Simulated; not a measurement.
# The VSi2N4 monolayer between two gates, part 2 of 4

How does the VSi2N4 monolayer take up charge from its gate?

Plane-wave DFT, PBE-D3(BJ), built-in PAW (the session's first sound run).

So far. Step 2 (Relaxing the slab): The lattice constant a goes from 2.920 to 2.866 Å.

## 3. Gated layer, added electrons 0

The slab is cut off from its images along the normal. A charged sheet stands for each gate, the layer takes the opposite charge, and a barrier ahead of the sheet keeps electrons from leaking to it. The uncharged case sets the zero; a dense mesh is needed because few carriers fill a small part of the zone.

The cell differs from the one that the last finished run ended in (c 44.631 → 43.699 Å).

The input, input.yaml:

```yaml
crystal:
  lattice:
    - [2.8662241382, 0.0, 0.0]
    - [-1.4331120691, 2.4822229167, 0.0]
    - [0.0, 0.0, 43.6989233752]
  atoms:
    - { symbol: "N", position: [0.0, 0.0, 0.4210630052] }
    - { symbol: Si, position: [0.3333333333, 0.6666666667, 0.4333369692] }
    - { symbol: "N", position: [0.3333333333, 0.6666666667, 0.4734004558], spin: -0.04 }
    - { symbol: V, position: [0.0, 0.0, 0.5], spin: 0.72 }
    - { symbol: "N", position: [0.3333333333, 0.6666666667, 0.5265995442], spin: -0.04 }
    - { symbol: Si, position: [0.3333333333, 0.6666666667, 0.5666630308] }
    - { symbol: "N", position: [0.0, 0.0, 0.5789369948] }
  periodic: [true, true, false]
  symmetry: { detect: true }
magnetization:
  spin_polarized: true
kpoints:
  mp_grid: { grid: [60, 60, 1] }
  band_path:
    path: [[0, 0, 0], [0.5, 0, 0], [0.33333333, 0.33333333, 0], [0, 0, 0]]
    npoints: 16
hamiltonian:
  xc: pbe
  dispersion: d3bj
scf:
  occupations: { method: fermi_dirac, width: 0.02585 }
  convergence: { dr2_threshold: 1.0e-10 }
output:
  forces: true
  eigenvalues: true
  dos: { projected: true, e_range: [-3, 3], de: 0.01 }
  write_potential: true
  write_density: true
  volumetric_format: npy
  elf: true
external_charges:
  - { charge: 0, barrier: 10, axis: 3, height: 28.299, sigma: 0.25 }
  - { charge: 0, barrier: 10, axis: 3, height: 15.4, sigma: 0.25 }
```

Launch:

```console
dft run input.yaml --threads 4 --pin off --max-ram 12288MiB --backend cpu --events-out ev --progress --plain --runs-dir out
```

Numbers of over 12 decimals in the logs are rounded to 6 here.

Output:

```text
[...]
Crystal: 7 atoms, lattice volume = 310.901 Å³
Basis set: ecut = 420 eV, 6111 PW (Γ), exchange–correlation on 40×40×600 points (8 copies of the dense FFT grid, shifted against one another)
Bands: 28, of which v1, the nominal top of the filled ones, is band 21 counted from 1 (20 counted from 0)
Symmetry: 12 space group operations
[...]
k-points: 331 of 3600 (time reversal used)
[...]
Starting moments: Σ|m| = 0.8 μB on 3 of 7 sites
[...]
SCF iter   1: F=—  HF=-5720.827295 eV  |F-HF|=—  |Δ(HF+E_count)|=         —  Δρ=4.07e-2 (↑4.07e-2 ↓3.68e-2)  dr2=1.93e1  dr2_m=1.61e-1  M=0.244 μB ∫|m|=0.276 μB  β_m=0.30  ethr=3.10e-3  ⟨swp⟩=16.0  Hψ=180864  notcnv=0
[...]
SCF iter  15: F=-5728.242546 eV  HF=-5728.242546 eV  |F-HF|=3.22e-10  |Δ(HF+E_count)|=  1.66e-10  Δρ=6.63e-8 (↑6.63e-8 ↓4.97e-8)  dr2=4.31e-11  dr2_m=1.61e-12  M=0.996 μB ∫|m|=1.179 μB  ethr=1.00e-12  ⟨swp⟩=26.1  Hψ=205427  notcnv=0
SCF 1 converged in 15 iterations: F = -5728.242546 eV  dr2 = 4.31e-11
[...]
NSCF: frozen V_eff on 49 k-points
SCF converged after 15 iterations
Magnetization: 0.9958 μB (20.9979 up, 20.0021 down)
Absolute magnetization: 1.1795 μB (∫|ρ↑−ρ↓|, with the PAW one-centre terms)
[...]
Per-site moments (μB) at R_I (Å): [(0.00301885, 0.717572), (0.00298532, 0.717572), (-0.036998, 0.722177), (0.741837, 0.834181), (-0.036998, 0.722177), (0.00298532, 0.717572), (0.00301885, 0.717572)]
Free energy (F): -5728.242546 eV
[...]
Internal energy: -5728.242030 eV  (E = F + TS)
E sigma→0 (E₀):  -5728.242288 eV
Entropy (-TS):   -0.000516 eV (-0.074 meV/atom)
Fermi energy:    -5.438696 eV
[...]
--- Forces (eV/Å), atoms and charges each counted from 1 ---
  atom   1  N      0.00000000    -0.00000000     0.00338162
  atom   2  Si     0.00000000     0.00000000     0.00778560
  atom   3  N      0.00000000    -0.00000000    -0.01803698
  atom   4  V      0.00000000    -0.00000000     0.00000000
  atom   5  N      0.00000000    -0.00000000     0.01803698
  atom   6  Si     0.00000000     0.00000000    -0.00778560
  atom   7  N      0.00000000    -0.00000000    -0.00338162
  external charge   1     0.00000000     0.00000000     0.00842614
  external charge   2     0.00000000     0.00000000    -0.00842870
  max |Σ_I F_I| component, the external charges' with the atoms': 2.56e-6 eV/Å
--- Band table (eV; the first three rows and the last of 662) ---
  k-point 0 ↑: bands = [... 17 lower, -7.3935, -7.3798, -7.3798, -5.4746, -2.9470, -2.9470, -2.8722, -2.8722, ... 3 higher]
  k-point 1 ↑: bands = [... 17 lower, -7.4370, -7.3852, -7.3378, -5.4769, -2.9523, -2.9412, -2.8809, -2.8752, ... 3 higher]
  k-point 2 ↑: bands = [... 17 lower, -7.4874, -7.4013, -7.2927, -5.4841, -2.9672, -2.9239, -2.9056, -2.8843, ... 3 higher]
  k-point 330 ↓: bands = [... 17 lower, -9.1649, -7.5019, -6.8884, -5.0078, -3.3629, -2.4731, -2.1413, -1.5408, ... 3 higher]
```

Run time: 4.7 min. Hardware: 4 threads of Intel Xeon Platinum 8559C (Emerald Rapids), shared host; peak memory 3.9 GiB; 18 min of CPU time.

In the SCF lines HF is the Harris–Foulkes energy and dr2 the Hartree energy of the density residual, in eV; the loop may stop once dr2 is under the threshold and the program's other checks hold. Hψ counts applications of the Hamiltonian.

This step gave:

```yaml
energy_at_zero_smearing: -5728.2423 eV
total_moment: 0.9958 μB
site_moments: 0.003019, 0.002985, -0.03700, 0.7418, -0.03700, 0.002985, 0.003019 μB
gap_along_the_path: 0.1493 eV
gap_the_smaller_of_path_and_mesh: 0.1491 eV
potential_beyond_the_upper_barrier_and_gate_less_the_barrier_from_the_fermi_level: 5.439 eV
```

Running mean over a fixed 2.8 Å (it still follows the layers) of the planar mean; beyond a gate it holds the 10 eV model barrier. Table of electron's electrostatic potential energy less the Fermi level by z:

z (Å), electron's electrostatic potential energy less the Fermi level (eV) and a bar from the least value:
```
        4       15.4 ##############################
        5       15.4 ##############################
        6       15.4 ##############################
        7       15.4 ##############################
        8       15.4 ##############################
        9       15.4 ##############################
       10       15.4 ##############################
       11       15.4 ##############################
       12       15.4 ##############################
       13       15.4 ##############################
       14       15.1 ##############################
       15       11.9 ##########################
       16        8.1 #####################
       17        2.0 ##############
       18       -6.5 ####
       19       -9.4 #
       20       -9.0 #
       21       -7.8 ###
       22       -9.6 
       23       -7.5 ###
       24      -10.0 
       25       -8.7 ##
       26       -4.4 #######
       27        4.4 #################
       28        9.3 #######################
       29       13.0 ###########################
       30       15.4 ##############################
       31       15.4 ##############################
       32       15.4 ##############################
       33       15.4 ##############################
       34       15.4 ##############################
       35       15.4 ##############################
       36       15.4 ##############################
       37       15.4 ##############################
       38       15.4 ##############################
       39       15.4 ##############################
       40       15.4 ##############################
```

The density of states has structure finer than the step of the table below, so its rows give means over 0.2 eV, whole bins alone (the curve runs from -3 to 2.11 eV). Peaks (eV: height): total -2.34: 6.84, -2.14: 9.22, -1.74: 4.83, -0.98: 7.51, 0.14: 7.30, 1.87: 3.59; up -2.19: 5.46, -1.75: 2.66, -0.98: 7.51, 1.87: 3.59; down -2.80: 2.33, -2.41: 2.28, -2.34: 4.10, -2.14: 5.80, -1.74: 2.73, 0.14: 7.30.

The density of states by energy, zero at the Fermi level of the run, which the smearing sets inside the gap; means over each step; values in states/eV a cell:

| energy (eV) | total | up | down |
| --- | --- | --- | --- |
| -2.8 | 3.81 | 1.85 | 1.97 |
| -2.6 | 3.79 | 1.86 | 1.92 |
| -2.4 | 5.20 | 2.66 | 2.53 |
| -2.2 | 7.49 | 3.59 | 3.90 |
| -2.0 | 4.31 | 1.86 | 2.45 |
| -1.8 | 2.91 | 1.35 | 1.56 |
| -1.6 | 0.856 | 0.415 | 0.441 |
| -1.4 | 0.173 | 0.0774 | 0.0960 |
| -1.2 | 0 | 0 | 0 |
| -1.0 | 2.19 | 2.19 | 0 |
| -0.8 | 1.44 | 1.44 | 0 |
| -0.6 | 0.755 | 0.755 | 0 |
| -0.4 | 0.330 | 0.330 | 0 |
| -0.2 | 0.256 | 0.256 | 0 |
| 0.0 | 0.118 | 0.118 | 0 |
| 0.2 | 2.99 | 0 | 2.99 |
| 0.4 | 0.845 | 0 | 0.845 |
| 0.6 | 0.338 | 0.0454 | 0.293 |
| 0.8 | 0.475 | 0.239 | 0.237 |
| 1.0 | 0.561 | 0.336 | 0.224 |
| 1.2 | 0.635 | 0.497 | 0.137 |
| 1.4 | 0.833 | 0.833 | 0 |
| 1.6 | 1.36 | 1.36 | 0 |
| 1.8 | 2.43 | 2.43 | 0 |
| 2.0 | 1.99 | 1.96 | 0.0342 |

Projected DOS per atom over height of the atomic layer and energy from the Fermi level. Layers: N Si N V N Si N from below.

Values in states/eV, 22 rows by 7 columns, each cell a mean:
```
0.05 0.05 0.26 1.38 0.26 0.05 0.05
0.03 0.04 0.19 1.51 0.19 0.04 0.03
0.01 0.01 0.08 0.89 0.08 0.01 0.01
0.00 0.00 0.04 0.54 0.04 0.00 0.00
0.01 0.01 0.04 0.51 0.04 0.01 0.01
0.00 0.00 0.03 0.41 0.03 0.00 0.00
0.00 0.00 0.02 0.29 0.02 0.00 0.00
0.01 0.01 0.04 0.98 0.04 0.01 0.01
0.03 0.02 0.09 2.03 0.09 0.02 0.03
0.01 0.00 0.02 0.18 0.02 0.00 0.01
0.00 0.00 0.02 0.20 0.02 0.00 0.00
0.01 0.00 0.04 0.59 0.04 0.00 0.01
0.02 0.01 0.08 1.29 0.08 0.01 0.02
0.03 0.01 0.07 1.34 0.07 0.01 0.03
0.00 0.00 0.00 0.00 0.00 0.00 0.00
0.15 0.00 0.13 0.01 0.13 0.00 0.15
0.37 0.01 0.59 0.11 0.59 0.01 0.37
0.57 0.02 1.13 0.39 1.13 0.02 0.57
1.49 0.04 1.62 0.86 1.62 0.04 1.49
0.60 0.04 1.26 0.92 1.26 0.04 0.60
0.56 0.03 0.91 0.74 0.91 0.03 0.56
0.60 0.05 0.90 0.78 0.90 0.05 0.60
```
Columns: height of the atomic layer (Å) from 18.4 to 25.3 (not evenly spaced); rows upwards: energy from the Fermi level (eV) from -2.98 to 2.07.

Projected DOS per atom, spin up over height of the atomic layer and energy from the Fermi level. Layers: N Si N V N Si N from below.

Values in states/eV, 22 rows by 7 columns, each cell a mean:
```
0.05 0.05 0.26 1.36 0.26 0.05 0.05
0.03 0.04 0.19 1.51 0.19 0.04 0.03
0.01 0.01 0.08 0.89 0.08 0.01 0.01
0.00 0.00 0.04 0.51 0.04 0.00 0.00
0.00 0.00 0.02 0.32 0.02 0.00 0.00
0.00 0.00 0.01 0.22 0.01 0.00 0.00
0.00 0.00 0.00 0.04 0.00 0.00 0.00
0.00 0.00 0.00 0.00 0.00 0.00 0.00
0.00 0.00 0.00 0.00 0.00 0.00 0.00
0.01 0.00 0.02 0.18 0.02 0.00 0.01
0.00 0.00 0.02 0.20 0.02 0.00 0.00
0.01 0.00 0.04 0.59 0.04 0.00 0.01
0.02 0.01 0.08 1.29 0.08 0.01 0.02
0.03 0.01 0.07 1.34 0.07 0.01 0.03
0.00 0.00 0.00 0.00 0.00 0.00 0.00
0.07 0.00 0.06 0.00 0.06 0.00 0.07
0.18 0.01 0.28 0.04 0.28 0.01 0.18
0.25 0.01 0.49 0.17 0.49 0.01 0.25
0.72 0.02 0.74 0.42 0.74 0.02 0.72
0.34 0.02 0.61 0.48 0.61 0.02 0.34
0.26 0.02 0.45 0.39 0.45 0.02 0.26
0.28 0.02 0.43 0.40 0.43 0.02 0.28
```
Columns: height of the atomic layer (Å) from 18.4 to 25.3 (not evenly spaced); rows upwards: energy from the Fermi level (eV) from -2.98 to 2.07.

Projected DOS per atom, spin down over height of the atomic layer and energy from the Fermi level. Layers: N Si N V N Si N from below.

Ten even steps from '0' (0.00 states/eV) to '9' (2.03 states/eV), each cell a mean:
```
0000000
0000000
0000000
0000000
0000000
0000000
0001000
0004000
0009000
0000000
0000000
0000000
0000000
0000000
0000000
0000000
0010100
1031301
3042403
1032301
1021201
1021201
```
Columns: height of the atomic layer (Å) from 18.4 to 25.3 (not evenly spaced); rows upwards: energy from the Fermi level (eV) from -2.98 to 2.07.

Deep bands are left out, so band numbers here count from the lowest band kept and differ from the log's. The electronic bands at the labelled points (eV, zero at the Fermi level of the run, which the smearing sets inside the gap; # counts the bands kept):

| point | up #12 | up #13 | up #14 | up #15 | down #10 | down #11 | down #12 | down #13 |
| --- | --- | --- | --- | --- | --- | --- | --- | --- |
| Γ | -1.94 | -0.04 | 2.49 | 2.49 | -1.96 | -1.81 | -1.81 | 1.20 |
| halfway | -2.04 | -0.80 | 1.99 | 2.02 | -2.63 | -2.44 | -2.02 | 0.38 |
| M | -1.88 | -0.95 | 1.49 | 1.53 | -2.53 | -2.39 | -1.85 | 0.12 |
| halfway | -1.83 | -0.74 | 1.09 | 2.02 | -3.06 | -2.15 | -1.81 | 0.24 |
| K | -1.46 | -0.45 | 0.65 | 2.46 | -3.73 | -2.06 | -1.45 | 0.43 |
| halfway | -2.15 | -0.92 | 1.84 | 2.00 | -2.47 | -2.27 | -2.13 | 0.24 |
| Γ | -1.94 | -0.04 | 2.49 | 2.49 | -1.96 | -1.81 | -1.81 | 1.20 |

Spin density in the ca plane at fractional y = 0.667, with atoms of Si and N within 0.2 Å of it.

Ten even steps from '0' (-0.05 e/Å³) to '9' (0.12 e/Å³), each cell a mean:
```
22222222222222222222334895332222222222222222
22222222222222222222334895333222222222222222
22222222222222222222223564322222222222222222
22222222222222222332112332112232222222222222
22222222222222222333101222003332222222222222
22222222222222222333101222003332222222222222
22222222222222222332112332102332222222222222
22222222222222222222223564222222222222222222
```
Columns run along c (16.0 Å, from fractional 0.30 to 0.67 of the cell), rows up along a (2.9 Å). Atoms in or near the plane, at fractional coordinates: Si at (0.43, 0.33), N at (0.47, 0.33), N at (0.53, 0.33), Si at (0.57, 0.33).

ELF in the ca plane at fractional y = 0.667, with atoms of Si and N within 0.2 Å of it. It is the smooth field of the valence electrons, not physical close to the nuclei.

Ten even steps from '0' (0.00) to '9' (0.88), each cell a mean:
```
00000000001467886311221221121125787642000000
00000000001467886311211221121025787652000000
00000000000246886335674112675325787531000000
00000000000124553378888326988852455310000000
00000000000012212499448427637972212100000000
00000000000012112499438427627972212100000000
00000000000024542378888326988852354310000000
00000000000246886335774113676434787531000000
```
Columns run along c (16.0 Å, from fractional 0.30 to 0.67 of the cell), rows up along a (2.9 Å). Atoms in or near the plane, at fractional coordinates: Si at (0.43, 0.33), N at (0.47, 0.33), N at (0.53, 0.33), Si at (0.57, 0.33).

Electrostatic potential energy in the ca plane at fractional y = 0.667, with atoms of Si and N within 0.2 Å of it. With pseudopotentials it is smooth inside the atoms' cores, unlike the true potential.

Ten even steps from '0' (-64 eV) to '9' (10 eV), each cell a mean:
```
99999999999999888888877777887755678887777788
99999999999999888888877778887755678887777788
99999999999999888888776667777766777777666788
99999999999999888888752236744677754575323678
99999999999999888888630015400377620154001478
99999999999999888888630015400377610154000478
99999999999999888888752136643677753565213678
99999999999999888888776567777766777777656788
```
Columns run along c (16.0 Å, from fractional 0.24 to 0.61 of the cell; values clipped at the 3rd and 97th percentile), rows up along a (2.9 Å). Atoms in or near the plane, at fractional coordinates: Si at (0.43, 0.33), N at (0.47, 0.33), N at (0.53, 0.33), Si at (0.57, 0.33).

The gap, the smaller of path and mesh, is 0.149 eV.

## 4. Gated layer, added electrons -1×10¹³ per cm²

input.yaml, the sections that differ from step 3:

```yaml
total_charge: 0.007114
kpoints:
  mp_grid: { grid: [60, 60, 1] }
output:
  forces: true
  eigenvalues: true
  write_potential: true
  write_density: true
  volumetric_format: npy
external_charges:
  - { charge: 0, barrier: 10, axis: 3, height: 28.299, sigma: 0.25 }
  - { charge: -0.003557, axis: 3, height: 29.799, sigma: 0.42 }
  - { charge: 0, barrier: 10, axis: 3, height: 15.4, sigma: 0.25 }
  - { charge: -0.003557, axis: 3, height: 13.9, sigma: 0.42 }
# crystal, magnetization, hamiltonian, scf: as in step 3
```

Output:

```text
[...]
Crystal: 7 atoms, lattice volume = 310.901 Å³
Basis set: ecut = 420 eV, 6111 PW (Γ), exchange–correlation on 40×40×600 points (8 copies of the dense FFT grid, shifted against one another)
Bands: 28, of which v1, the nominal top of the filled ones, is band 20 counted from 1 (19 counted from 0)
Symmetry: 12 space group operations
[...]
k-points: 331 of 3600 (time reversal used)
[...]
Starting moments: Σ|m| = 0.8 μB on 3 of 7 sites
[...]
SCF iter   1: F=—  HF=-5720.806185 eV  |F-HF|=—  |Δ(HF+E_count)|=         —  Δρ=4.07e-2 (↑4.07e-2 ↓3.68e-2)  dr2=1.93e1  dr2_m=1.58e-1  M=0.249 μB ∫|m|=0.281 μB  β_m=0.30  ethr=3.10e-3  ⟨swp⟩=16.1  Hψ=181792  notcnv=0
[...]
SCF iter  15: F=-5728.202490 eV  HF=-5728.202490 eV  |F-HF|=7.37e-11  |Δ(HF+E_count)|=  7.87e-10  Δρ=2.45e-8 (↑2.45e-8 ↓2.39e-8)  dr2=4.46e-12  dr2_m=1.24e-12  M=0.992 μB ∫|m|=1.176 μB  ethr=1.00e-12  ⟨swp⟩=26.3  Hψ=200829  notcnv=0
SCF 1 converged in 15 iterations: F = -5728.202490 eV  dr2 = 4.46e-12
[...]
SCF converged after 15 iterations
Magnetization: 0.9919 μB (20.9924 up, 20.0005 down)
Absolute magnetization: 1.1759 μB (∫|ρ↑−ρ↓|, with the PAW one-centre terms)
[...]
Per-site moments (μB) at R_I (Å): [(0.00297907, 0.717572), (0.00292452, 0.717572), (-0.037130, 0.722177), (0.739619, 0.834181), (-0.037130, 0.722177), (0.00292452, 0.717572), (0.00297907, 0.717572)]
Free energy (F): -5728.202490 eV
[...]
Internal energy: -5728.201989 eV  (E = F + TS)
E sigma→0 (E₀):  -5728.202240 eV
Entropy (-TS):   -0.000501 eV (-0.072 meV/atom)
Fermi energy:    -5.840974 eV
[...]
--- Forces (eV/Å), atoms and charges each counted from 1 ---
  atom   1  N      0.00000000    -0.00000000     0.03543104
  atom   2  Si     0.00000000     0.00000000    -0.04640642
  atom   3  N      0.00000000    -0.00000000     0.01528115
  atom   4  V     -0.00000000    -0.00000000     0.00000000
  atom   5  N     -0.00000000    -0.00000000    -0.01528115
  atom   6  Si     0.00000000     0.00000000     0.04640642
  atom   7  N     -0.00000000    -0.00000000    -0.03543104
  external charge   1     0.00000000     0.00000000     0.00810412
  external charge   2     0.00000000     0.00000000    -0.00016115
  external charge   3     0.00000000     0.00000000    -0.00810660
  external charge   4     0.00000000     0.00000000     0.00016115
  max |Σ_I F_I| component, the external charges' with the atoms': 2.48e-6 eV/Å
--- Band table (eV; the first three rows and the last of 662) ---
  k-point 0 ↑: bands = [... 16 lower, -9.1690, -7.7419, -7.7419, -7.7352, -5.8341, -3.3104, -3.3104, -3.2333, ... 4 higher]
  k-point 1 ↑: bands = [... 16 lower, -9.1660, -7.7891, -7.7473, -7.6894, -5.8363, -3.3157, -3.3046, -3.2418, ... 4 higher]
  k-point 2 ↑: bands = [... 16 lower, -9.1568, -7.8402, -7.7634, -7.6435, -5.8437, -3.3303, -3.2873, -3.2662, ... 4 higher]
  k-point 330 ↓: bands = [... 16 lower, -9.9019, -9.5205, -7.8350, -7.2291, -5.3722, -3.7333, -2.8276, -2.5054, ... 4 higher]
```

Wall time 4.8 min (4 threads); peak memory 3.9 GiB.

Numbers from this step:

```
energy at zero smearing                                                             : -5728.2022 eV
total moment                                                                        : 0.9919 μB
site moments                                                                        : 0.002979, 0.002925, -0.03713, 0.7396, -0.03713, 0.002925, 0.002979 μB
potential beyond the upper barrier and gate, less the barrier, from the Fermi level : 5.841 eV
```

Against the uncharged case this takes -0.40 V.

## 5. Gated layer, added electrons -2×10¹³ per cm²

input.yaml: that of step 4 with these lines changed.

```diff
@@ -17,3 +17,3 @@
   spin_polarized: true
-total_charge: 0.007114
+total_charge: 0.01423
 kpoints:
@@ -34,4 +34,4 @@
   - { charge: 0, barrier: 10, axis: 3, height: 28.299, sigma: 0.25 }
-  - { charge: -0.003557, axis: 3, height: 29.799, sigma: 0.42 }
+  - { charge: -0.007115, axis: 3, height: 29.799, sigma: 0.42 }
   - { charge: 0, barrier: 10, axis: 3, height: 15.4, sigma: 0.25 }
-  - { charge: -0.003557, axis: 3, height: 13.9, sigma: 0.42 }
+  - { charge: -0.007115, axis: 3, height: 13.9, sigma: 0.42 }
```

Output:

```text
[...]
Crystal: 7 atoms, lattice volume = 310.901 Å³
Basis set: ecut = 420 eV, 6111 PW (Γ), exchange–correlation on 40×40×600 points (8 copies of the dense FFT grid, shifted against one another)
Bands: 28, of which v1, the nominal top of the filled ones, is band 20 counted from 1 (19 counted from 0)
Symmetry: 12 space group operations
[...]
k-point 0 ↑: bands = [... 16 lower, -9.5238, -8.1042, -8.1042, -8.0773, -6.1926, -3.6741, -3.6741, -3.5942, ... 4 higher]
  k-point 1 ↑: bands = [... 16 lower, -9.5210, -8.1435, -8.1096, -8.0393, -6.1950, -3.6792, -3.6683, -3.6026, ... 4 higher]
  k-point 2 ↑: bands = [... 16 lower, -9.5123, -8.1944, -8.1256, -7.9937, -6.2024, -3.6937, -3.6510, -3.6266, ... 4 higher]
  k-point 330 ↓: bands = [... 16 lower, -10.2466, -9.8768, -8.1687, -7.5701, -5.7378, -4.1066, -3.1831, -2.8706, ... 4 higher]
[key lines of the parts left out:]
SCF converged after 15 iterations
Magnetization: 0.9854 μB (20.9856 up, 20.0002 down)
Free energy (F): -5728.159768 eV
Fermi energy:    -6.229911 eV
```

Run time: 4.9 min. Hardware: 4 threads; peak memory 3.9 GiB.

Against the uncharged case this takes -0.79 V.

(Continued in part 3 of 4.)

[Logs are printed without paths, hosts, clocks, repeated set-up lines and the standing remarks that a program may print on its own settings, such as how far it seeks lower states.]

[Hosts, paths, dates, database ids (printed as entryN), source tags and the programs' standing remarks are cut or masked in the printed files.]

[Maps of the electrostatic potential energy from the program leave out the sawtooth potential of an applied field or a dipole correction, so their vacuum need not be flat; planar profiles and work functions include it.]

[The density of states shown here was stored with 400 of the rows of the run's finer table, so its peaks can read low, often by over a quarter, or be missed, and its means over a window can be off by a tenth or more.]
